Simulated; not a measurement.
# Random alloy of the diamond Si-C (dilute carbon) line, x = 0.0625 (64 atoms): cost and accuracy of settings

Aim: see how far forces, energy, pressure and gap of random alloy of the diamond Si-C (dilute carbon) line, x = 0.0625 (64 atoms) move when the settings change, and what each change costs. A setting counts as converged where the r.m.s. difference of forces stays under 1 % of the r.m.s. force.

Program: an electronic-structure code. Level of theory: Kohn-Sham DFT, PBE, PAW (set soft_2), plane waves. Results are calculated unless marked as measured.

### 1. Set-up

The cell holds 64 atoms: 4 C and 60 Si. Its edges and angles: a = 10.699 Å, b = 10.699 Å, c = 10.699 Å, α = 90.0°, β = 90.0°, γ = 90.0°. It derives from Si (diamond Si-C (dilute carbon)) and C, repeated 2×2×2. Diamond Si-C (dilute carbon): 64 atoms, 4 of 64 Si sites given to C at random, cell and internal coordinates interpolated linearly between the end members (Vegard's rule); not relaxed, displaced by a Gaussian of 0.02 Å. Lattice constants are starting values near those of PBE.

What the set-up can't give: The host structure and its lattice constant were typed by rule, without a check against the phase diagram. Sampling is at Γ alone, for a cell whose shortest periodic width is 11 Å.

### 2. Plane-wave single point

The first run fixes the reference, at a cutoff of 420 eV.

input.yaml reads:

```yaml
crystal:
  lattice:
    - [10.69873, 0.0, 0.0]
    - [0.0, 10.69873, 0.0]
    - [0.0, 0.0, 10.69873]
  atoms:
    - { symbol: C, position: [0.00304, 0.99886, 0.99901] }
    - { symbol: Si, position: [0.12299, 0.12662, 0.1207] }
    - { symbol: Si, position: [0.00326, 0.24858, 0.2506] }
    - { symbol: Si, position: [0.12453, 0.37773, 0.37115] }
    - { symbol: Si, position: [0.2494, 0.99928, 0.25212] }
    - { symbol: Si, position: [0.37294, 0.12468, 0.37336] }
    - { symbol: Si, position: [0.25008, 0.25109, 0.99794] }
    - { symbol: Si, position: [0.37714, 0.37669, 0.12594] }
    - { symbol: Si, position: [0.00168, 0.99872, 0.49977] }
    - { symbol: Si, position: [0.12325, 0.1245, 0.62599] }
    - { symbol: Si, position: [0.99871, 0.24926, 0.74872] }
    - { symbol: Si, position: [0.12342, 0.37375, 0.87498] }
    - { symbol: Si, position: [0.24791, 0.00044, 0.7531] }
    - { symbol: Si, position: [0.37639, 0.12464, 0.87334] }
    - { symbol: Si, position: [0.2486, 0.25316, 0.50009] }
    - { symbol: Si, position: [0.37381, 0.37536, 0.62893] }
    - { symbol: Si, position: [0.00022, 0.50115, 0.00056] }
    - { symbol: Si, position: [0.12434, 0.62286, 0.12435] }
    - { symbol: Si, position: [0.99961, 0.7511, 0.25157] }
    - { symbol: Si, position: [0.12674, 0.87553, 0.37665] }
    - { symbol: Si, position: [0.24859, 0.50234, 0.25096] }
    - { symbol: C, position: [0.37444, 0.62591, 0.37486] }
    - { symbol: C, position: [0.25212, 0.75284, 0.00409] }
    - { symbol: Si, position: [0.37239, 0.8723, 0.12406] }
    - { symbol: Si, position: [0.0003, 0.50164, 0.50059] }
    - { symbol: Si, position: [0.12122, 0.62443, 0.62655] }
    - { symbol: Si, position: [0.00043, 0.75142, 0.74958] }
    - { symbol: Si, position: [0.12462, 0.87535, 0.87577] }
    - { symbol: Si, position: [0.25037, 0.50022, 0.74875] }
    - { symbol: Si, position: [0.37571, 0.62523, 0.87711] }
    - { symbol: C, position: [0.25224, 0.75035, 0.4993] }
    - { symbol: Si, position: [0.37381, 0.87579, 0.62514] }
    - { symbol: Si, position: [0.49936, 8.0e-05, 0.99884] }
    - { symbol: Si, position: [0.6263, 0.12416, 0.12729] }
    - { symbol: Si, position: [0.50075, 0.25111, 0.24795] }
    - { symbol: Si, position: [0.62532, 0.37638, 0.37322] }
    - { symbol: Si, position: [0.7495, 6.0e-05, 0.24743] }
    - { symbol: Si, position: [0.87559, 0.12658, 0.37339] }
    - { symbol: Si, position: [0.75066, 0.24755, 0.99993] }
    - { symbol: Si, position: [0.87198, 0.3771, 0.12576] }
    - { symbol: Si, position: [0.49995, 0.99855, 0.50238] }
    - { symbol: Si, position: [0.62868, 0.12153, 0.62731] }
    - { symbol: Si, position: [0.50304, 0.25063, 0.74776] }
    - { symbol: Si, position: [0.62661, 0.37466, 0.87387] }
    - { symbol: Si, position: [0.7477, 0.00103, 0.75148] }
    - { symbol: Si, position: [0.87383, 0.12597, 0.87286] }
    - { symbol: Si, position: [0.7515, 0.25009, 0.49965] }
    - { symbol: Si, position: [0.87481, 0.37662, 0.6264] }
    - { symbol: Si, position: [0.50099, 0.50026, 0.00015] }
    - { symbol: Si, position: [0.62616, 0.62543, 0.12628] }
    - { symbol: Si, position: [0.49942, 0.74545, 0.25194] }
    - { symbol: Si, position: [0.62909, 0.87583, 0.37481] }
    - { symbol: Si, position: [0.74974, 0.49978, 0.25003] }
    - { symbol: Si, position: [0.8729, 0.62403, 0.37314] }
    - { symbol: Si, position: [0.75047, 0.74945, 0.00093] }
    - { symbol: Si, position: [0.87467, 0.87684, 0.1254] }
    - { symbol: Si, position: [0.5041, 0.49645, 0.49879] }
    - { symbol: Si, position: [0.62669, 0.62973, 0.62454] }
    - { symbol: Si, position: [0.50008, 0.74958, 0.75249] }
    - { symbol: Si, position: [0.62446, 0.87627, 0.8744] }
    - { symbol: Si, position: [0.74762, 0.50059, 0.75094] }
    - { symbol: Si, position: [0.87742, 0.62479, 0.87385] }
    - { symbol: Si, position: [0.75105, 0.75045, 0.50052] }
    - { symbol: Si, position: [0.87486, 0.87717, 0.62569] }
kpoints:
  mp_grid: { grid: [1, 1, 1] }
hamiltonian:
  xc: pbe
scf:
  occupations: { method: fixed }
output:
  forces: true
  stress: true
  populations: intrinsic
  dos:
    method: { smearing: { sigma: 0.15 } }
    de: 0.1
    projected: { site_lists: { C: [C], Si: [Si] } }
  eigenvalues: true
  bader: true
  write_density: true
  write_potential: true
  volumetric_format: npy
```

On the command line:

```bash
dft run input.yaml --threads 4 --pin off --max-ram 8192MiB --backend cpu --events-out ev --progress --plain --runs-dir out
```

Numbers of over 12 decimals in the logs are rounded to 6 here.

The log of the run:

```text
Engine: dft, aarch64-unknown-linux-gnu
Pseudopotentials: kind: paw
Pseudopotential: C, paw, valence charge 4, recommended cutoff 420 eV (normal), C.paw
Pseudopotential: Si, paw, valence charge 4, recommended cutoff 420 eV (normal), Si.paw
Functional definition: PBE
  parameter kappa = 0.804
  parameter beta = 0.066725
  exchange = pbe_x(kappa = kappa, mu = beta*pi^2/3)
  correlation = pbe_c(beta = beta)
Crystal: 64 atoms, lattice volume = 1224.607 Å³
Basis set: ecut = 420 eV, 23847 PW (Γ), exchange–correlation on 144×144×144 points (8 copies of the dense FFT grid, shifted against one another)
Bands: 192, of which v1, the nominal top of the filled ones, is band 128 counted from 1 (127 counted from 0)
Symmetry: 1 space group operations
Space group: P1 (ITA 1), of the structure as read, at distance tolerance 1.1e-4 Å
k-points: 1
Non-local potential: C, projectors of the file, l = 0: 2, l = 1: 2, l = 2: 1
Non-local potential: Si, projectors of the file, l = 0: 2, l = 1: 2, l = 2: 2
PAW form: soft (Blöchl's): semilocal exchange-correlation on the pseudo side does not see the compensation charge
PAW one-centre angular grid: C, 110 points (default); XC on 64 Gauss nodes
PAW one-centre angular grid: Si, 110 points (default); XC on 64 Gauss nodes
Initial density: superposition of atomic densities (neutral atoms: chi_scale 0, normalization atom), corrected by the library's trained network
Initial wavefunctions: pseudopotential atomic-orbital guess
Functional: x = pbe(κ = 0.804, μ = 0.219515), c = pbe(β = 0.066725)
SCF iter   1: F=—  HF=-39131.174449 eV  |F-HF|=—  |Δ(HF+E_count)|=         —  Δρ=3.09e-3  dr2=2.03e-1  ethr=1.77e-3  ⟨swp⟩=5.0  Hψ=712  notcnv=0  defer=61
preconditioner: auto → Resta (q_TF=auto, 2.102 Å⁻¹)  ε∞=5.4  [insulator: Δε(μ)=0.351 eV  Ē_g=8.056 eV  n_scr=178 (ndim 8)  ℏωp=17.0 eV  f_vac=0.000  ε∞_Penn≈5.4]
SCF iter   2: F=—  HF=-39131.139340 eV  |F-HF|=—  |Δ(HF+E_count)|=   3.51e-2  Δρ=1.80e-3  dr2=6.44e-2  ethr=7.95e-5  ⟨swp⟩=1.0  Hψ=221  notcnv=0  defer=61
SCF iter   3: F=—  HF=-39131.127306 eV  |F-HF|=—  |Δ(HF+E_count)|=   1.20e-2  Δρ=6.49e-4  dr2=9.91e-3  ethr=2.51e-5  ⟨swp⟩=2.0  Hψ=243  notcnv=0  defer=62
SCF iter   4: F=—  HF=-39131.126818 eV  |F-HF|=—  |Δ(HF+E_count)|=   4.88e-4  Δρ=2.81e-4  dr2=1.51e-3  ethr=3.87e-6  ⟨swp⟩=2.0  Hψ=261  notcnv=0  defer=62
SCF iter   5: F=—  HF=-39131.127108 eV  |F-HF|=—  |Δ(HF+E_count)|=   2.90e-4  Δρ=9.97e-5  dr2=1.54e-4  ethr=5.90e-7  ⟨swp⟩=2.0  Hψ=255  notcnv=0  defer=56
SCF iter   6: F=—  HF=-39131.127377 eV  |F-HF|=—  |Δ(HF+E_count)|=   2.69e-4  Δρ=1.05e-4  dr2=2.46e-4  ethr=6.03e-8  ⟨swp⟩=2.0  Hψ=264  notcnv=0  defer=56
SCF iter   7: F=—  HF=-39131.127371 eV  |F-HF|=—  |Δ(HF+E_count)|=   6.30e-6  Δρ=1.08e-5  dr2=1.87e-6  ethr=6.03e-8  ⟨swp⟩=2.0  Hψ=255  notcnv=0  defer=56
SCF iter   8: F=—  HF=-39131.129494 eV  |F-HF|=—  |Δ(HF+E_count)|=   2.12e-3  Δρ=6.05e-6  dr2=6.49e-7  ethr=7.30e-10  ⟨swp⟩=2.0  Hψ=264  notcnv=0  defer=56
SCF iter   9: F=-39131.129494 eV  HF=-39131.129494 eV  |F-HF|=4.05e-8  |Δ(HF+E_count)|=   2.23e-7  Δρ=2.05e-6  dr2=5.60e-8  ethr=3.91e-11  ⟨swp⟩=25.0  Hψ=2123  notcnv=0
SCF 1 converged in 9 iterations: F = -39131.129494 eV  dr2 = 5.60e-8
  greatest PAW one-centre occupation: 0.645 electrons in one spin orbital (limit 2), on the C atom at site 30 (counted from 0), in its partial waves of l = 0
SCF converged after 9 iterations
Free energy (F): -39131.129494 eV
Harris-Foulkes:  -39131.129494 eV  (|F-HF|=4.05e-8)
Internal energy: -39131.129494 eV  (E = F + TS)
E sigma→0 (E₀):  -39131.129494 eV
Fermi energy:    6.394094 eV
--- Per-component energies (eV) ---
  E_band       = 315.841863
  E_kinetic    = 2775.066643
  E_local      = -2060.208515  (includes V_loc(G=0)·N_el)
  E_nonlocal   = 1670.863438
  E_hartree    = 572.312536
  E_xc         = -3500.897994
  E_vxc        = -3039.473284  (∫ρ·V_xc dr)
  E_paw        = -31165.799688  (= ΣΔE_a)
  E_vpaw       = -175.034253  (= ΣTr[D̂ρ^β])
  E_aug_tail   = 0.000364  (compensation charges beyond the density's cutoff)
  E_ewald      = -7422.466278
  E_smearing   = -0.000000  (= −TS)
  E_closure    = 0.000000  (closes the sum)
  Σ components = -39131.129494   (vs F -39131.129494, Δ=0.00e0)
--- Forces (eV/Å), atoms counted from 1 ---
  atom   1  C     -0.07768593     0.03318551     0.03128339
  atom   2  Si    -1.12429434    -2.14808676    -1.22422493
  atom   3  Si    -0.61322392     0.39939734    -0.57727166
  atom   4  Si     0.06676074    -0.09133947     0.70889107
  atom   5  Si    -0.33946834    -0.02806793    -0.81845237
  atom   6  Si     0.51284222     0.31555183     0.41297674
  atom   7  Si     0.18785018    -0.03670360     0.15696665
  atom   8  Si    -0.38910829     0.07380208    -0.02875963
  atom   9  Si    -0.25345897     0.20617449     0.10702898
  atom  10  Si     0.23291813     0.11867443    -0.19750718
  atom  11  Si     0.09246846     0.14068424     0.15848572
  atom  12  Si     0.05504113     0.25422592    -0.21061812
  atom  13  Si     0.07842843    -0.05342214    -0.37908053
  atom  14  Si     0.09425509     0.29458908     0.00619034
[...]
atom  63  Si     0.29014398     0.20966142    -0.14422469
  atom  64  Si    -0.02246434    -0.01845512     0.03491438
  max |Σ_I F_I| component: 1.52e-5 eV/Å
--- Stress (GPa, compression-positive) ---
        2.815970      -0.230229      -0.472746
       -0.230229       2.849561       0.162442
       -0.472746       0.162442       2.794431
  P = ⅓ Tr σ = 2.8200 GPa (28.200 kbar)
--- Band table (eV) ---
  k-point 0: bands = ["-5.8553", "-4.8007", "-4.7759", "-4.7602", [... 176 levels ...], "10.5318", "10.6557", "10.6938", "10.7134", "10.7937", "10.8152", "10.8614", "10.8827", "10.9169", "10.9613", "10.9737", "11.0021"]
--- intrinsic populations: 64 sites ---
  site symbol       q [e]
     0      C      4.6529
     1     Si      3.8000
     2     Si      4.0074
[...]
63     Si      3.9971
  spilling = 0.000000 (of n_electrons = 256.000000)
--- Bader charges: 64 sites ---
  site symbol  charge [e]  shift [e]
     0      C     -1.4008     0.0032
     1     Si      0.3388     0.0084
     2     Si      0.0272     0.0058
[...]
63     Si     -0.0154     0.0032
  estimated error of the sums over rays = 7.8e-4 e
```

Run time: 4.3 min. Hardware: 4 threads of Arm Neoverse V2, shared host; peak memory 1 GiB; 17 min of CPU time.

The column dr2 measures how far the density is from self-consistency, as an energy; F and HF (Harris–Foulkes) agree once it is small.

Read from the output:

```yaml
free_energy: -39131.1295 eV
free_energy_per_atom: -611.4239 eV/atom
scf_cycles: 9
pressure: 2.82 GPa
r_m_s_force_component: 0.7923 eV/Å
longest_force: 3.48 eV/Å
fermi_energy: 6.394 eV
spacing_of_highest_filled_and_lowest_empty_level: 0.3223 eV
```

The r.m.s. force component of 0.79 eV/Å and the pressure of 2.8 GPa set the scale for the differences below.

### 3. Functional LDA

LDA has no gradient correction and tends to overbind.

This step: Kohn-Sham DFT, LDA, PAW (set soft_2), plane waves.

input.yaml, the sections that differ from step 2:

```yaml
hamiltonian:
  xc: lda
output:
  forces: true
  stress: true
  populations: true
  dos:
    method: { smearing: { sigma: 0.08 } }
    de: 0.1
    projected: { site_lists: { C: [C], Si: [Si] } }
  eigenvalues: true
# crystal, kpoints, scf: as in step 2
```

The log of the run:

```text
[...]
Crystal: 64 atoms, lattice volume = 1224.607 Å³
Basis set: ecut = 420 eV, 23847 PW (Γ)
Bands: 192, of which v1, the nominal top of the filled ones, is band 128 counted from 1 (127 counted from 0)
Symmetry: 1 space group operations
[...]
k-points: 1
[...]
SCF iter   1: F=—  HF=-37469.222272 eV  |F-HF|=—  |Δ(HF+E_count)|=         —  Δρ=4.40e-3  dr2=3.53e-1  ethr=1.77e-3  ⟨swp⟩=5.0  Hψ=712  notcnv=0  defer=61
[...]
SCF iter   8: F=—  HF=-37469.097583 eV  |F-HF|=—  |Δ(HF+E_count)|=   3.64e-7  Δρ=5.54e-6  dr2=4.62e-7  ethr=2.44e-9  ⟨swp⟩=2.0  Hψ=241  notcnv=0  defer=56
SCF iter   9: F=-37469.097583 eV  HF=-37469.097583 eV  |F-HF|=2.55e-9  |Δ(HF+E_count)|=   1.05e-7  Δρ=1.50e-6  dr2=3.80e-8  ethr=3.91e-11  ⟨swp⟩=22.0  Hψ=1567  notcnv=0
SCF 1 converged in 9 iterations: F = -37469.097583 eV  dr2 = 3.80e-8
[...]
SCF converged after 9 iterations
Free energy (F): -37469.097583 eV
[...]
Internal energy: -37469.097583 eV  (E = F + TS)
E sigma→0 (E₀):  -37469.097583 eV
Fermi energy:    6.205368 eV
[...]
Σ components = -37469.097583   (vs F -37469.097583, Δ=0.00e0)
--- Forces (eV/Å), atoms counted from 1 ---
  atom   1  C     -0.05509609     0.02858310     0.04190051
  atom   2  Si    -1.12257789    -2.10691469    -1.20808365
  atom   3  Si    -0.58387595     0.39375355    -0.55826488
  atom   4  Si     0.07021000    -0.08858978     0.67470553
[...]
atom  64  Si    -0.01798695    -0.01303666     0.04207134
  max |Σ_I F_I| component: 1.24e-4 eV/Å
--- Stress (GPa, compression-positive) ---
       -1.003573      -0.220931      -0.443398
       -0.220931      -0.962663       0.142804
       -0.443398       0.142804      -1.031864
  P = ⅓ Tr σ = -0.9994 GPa (-9.994 kbar)
--- Band table (eV) ---
[...]
--- Löwdin populations: 64 sites ---
  site symbol       q [e]
     0      C      4.6061
     1     Si      3.7710
     2     Si      3.9681
[...]
63     Si      3.9608
  spilling = 0.009158 (of n_electrons = 256.000000)
```

Elapsed: 7.5 s, on 4 threads; peak memory 0.93 GiB.

Forces differ from the reference by 20 meV/Å r.m.s., 2.6 % of their size; the pressure by -3.8 GPa and the gap by -0.081 eV.

(Part 1 of 4 ends here.)

[Logs are printed without paths, hosts, clocks, repeated set-up lines and the standing remarks that a program may print on its own settings, such as how far it seeks lower states.]

[Hosts, paths, dates, database ids (printed as entryN), source tags and the programs' standing remarks are cut or masked in the printed files.]
